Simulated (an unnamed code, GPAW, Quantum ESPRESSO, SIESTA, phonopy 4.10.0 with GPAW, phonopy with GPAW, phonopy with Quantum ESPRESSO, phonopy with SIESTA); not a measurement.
## LiY: heat capacity C_V against temperature, fitted and tested on a withheld row

System: LiY, 1 Li and 1 Y in the cell, space group Pm-3m. Cell as run: a = 3.728, b = 3.728, c = 3.728 Å, angles 90.0, 90.0, 90.0°, 2 atoms.

Method: DFT PBE, scalar-relativistic, plane waves, GPAW PAW setups (phonopy 4.10.0 with GPAW 26.7.0). Settings shared by all rows: cutoff 650 eV, smearing width 0.1 eV, 5×5×5 k-mesh, own relaxed cell on, 2×2×2 supercell, displacement 0.02 Å, n displaced cells 2. These are harmonic frequencies at zero temperature: anharmonic shifts and linewidths and thermal expansion are left out. The q mesh stands for a supercell only 7.4 Å across, so branches between the solved wavevectors are rough.

Harmonic thermodynamic functions per atom, summed by phonopy over a mesh off the zone centre; melting is ignored.

Computed values, one withheld:

| temperature (K) | heat capacity C_V (J/mol-atom/K) |
| --- | --- |
| 0 | 0.00 |
| 50 | 8.34 |
| 100 | 14.51 |
| 200 | 20.82 |
| 300 | 22.91 |
| 400 | 23.75 |
| 500 | 24.17 |
| 600 | 24.40 |
| 700 | 24.54 |
| 800 | 24.63 |
| 900 | 24.70 |
| 1000 | ? |

**Question.** Fit the rows given and predict the heat capacity C_V at temperature = 1000 K.

**Law.** At high temperature the harmonic heat capacity approaches 3R as C_V = 3R (1 − Θ²/20T² + b/T⁴), a parabola in 1/T², with Θ the second-moment Debye temperature. Only rows above 0.85 × 3R are used. In symbols, C_V = c0 + c1 w + c2 w², w = 10⁴/T², with heat capacity C_V in J/mol-atom/K.

**Fit.** Least squares on 7 rows gives c0 = 24.9424, c1 = -19.9982 and c2 = 15.3292.

| temperature (K) | w | computed | fit | computed − fit |
| --- | --- | --- | --- | --- |
| 300 | 0.11111 | 22.91 | 22.910 | 0.000 |
| 400 | 0.0625 | 23.75 | 23.752 | -0.002 |
| 500 | 0.04 | 24.17 | 24.167 | 0.003 |
| 600 | 0.027778 | 24.40 | 24.399 | 0.001 |
| 700 | 0.020408 | 24.54 | 24.541 | -0.001 |
| 800 | 0.015625 | 24.63 | 24.634 | -0.004 |
| 900 | 0.012346 | 24.70 | 24.698 | 0.002 |

The intercept, 24.94, stands against 3R = 24.94 J/(mol K). From the linear term, Θ = √(−20 × 10⁴ c1 / c0) = 400 K.

**Prediction.** At temperature = 1000 K, w = 0.01, so the law predicts 24.744 J/mol-atom/K. The computed value is 24.74 J/mol-atom/K, within one unit of its last digit of the prediction. The row lies beyond the fitted rows, so this is an extrapolation. The miss is of the size of the rounding of the printed values.

Run time: 17 min on 4 MPI ranks of Intel Xeon at 2.50GHz (Skylake/Cascade Lake), shared host (GPAW, forces on displaced supercells, PBE, LiY, 2 atoms in the unit cell, k-mesh 5×5×5, supercell 2×2×2).

[Hosts, paths, dates, database ids (printed as entryN), source tags and the programs' standing remarks are cut or masked in the printed files.]

[This study's Quantum ESPRESSO runs used version 7.5.]
